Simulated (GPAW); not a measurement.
Two runs on AlN (honeycomb monolayer).

The cell holds 2 atoms: 1 Al and 1 N. Cell: a = 3.092 Å, b = 3.092 Å, c = 11.400 Å, α = 90.0°, β = 90.0°, γ = 120.0°. Vacuum lies along c.

```
Al N
1.0
     3.09182    0.00000    0.00000
    -1.54591    2.67759    0.00000
     0.00000    0.00000   11.40000
Al N
1 1
Direct
  0.33333 0.66667 0.50000
  0.66667 0.33333 0.50000
```

The structure was relaxed with LDA. The runs that relaxed it are not among those shown.

The first (GPAW, one-shot HSE06 on LDA, PAW, 12×12×1 mesh, static) moved the gap on the mesh from 3.00 eV to 4.25 eV.

What gap does the second give (GPAW, G0W0 on LDA, PAW, 12×12×1 mesh, 99 bands, screening to 60 eV, full frequency, Hilbert transform)?

5.37 eV, that is +1.13 eV from the first. The hybrid holds a fixed share of exchange, while G0W0 computes the screening of this system.

These stock PAW sets were not made for GW.

In the G0W0 run levels were corrected at 2 k points alone, so a gap called «on the mesh» is the least over those, and an edge elsewhere would be missed.

Measured cost of this study's runs, whether or not they are used above (GPAW, AlN, 2 atoms, k-mesh 12×12×1, cutoff 600 eV), all on 16 MPI ranks of Arm Neoverse V2, shared host:

| run | level | bands | screening cutoff | frequencies | wall time |
| --- | --- | --- | --- | --- | --- |
| SCF | LDA | – | – | – | 3.4 s |
| states at fixed density | LDA | 224 | – | – | 55 s |
| G0W0 | LDA | 99 | 60 eV | full frequency | 61 s |
| hybrid levels | HSE06 on LDA | – | – | – | 2.6 s |

Each time is that of one step. Some steps read the files of earlier runs, which need not all be listed here.

[Paths, hosts, dates, memory and timing lines, banners, echoed tables and standing remarks are left out of the program output.]

[Logs are printed without paths, hosts, clocks, repeated set-up lines and the standing remarks that a program may print on its own settings, such as how far it seeks lower states.]

[Runs of the session that timed out or met a known fault of the program may be left out.]

[Hosts, paths, dates, database ids (printed as entryN), source tags and the programs' standing remarks are cut or masked in the printed files.]
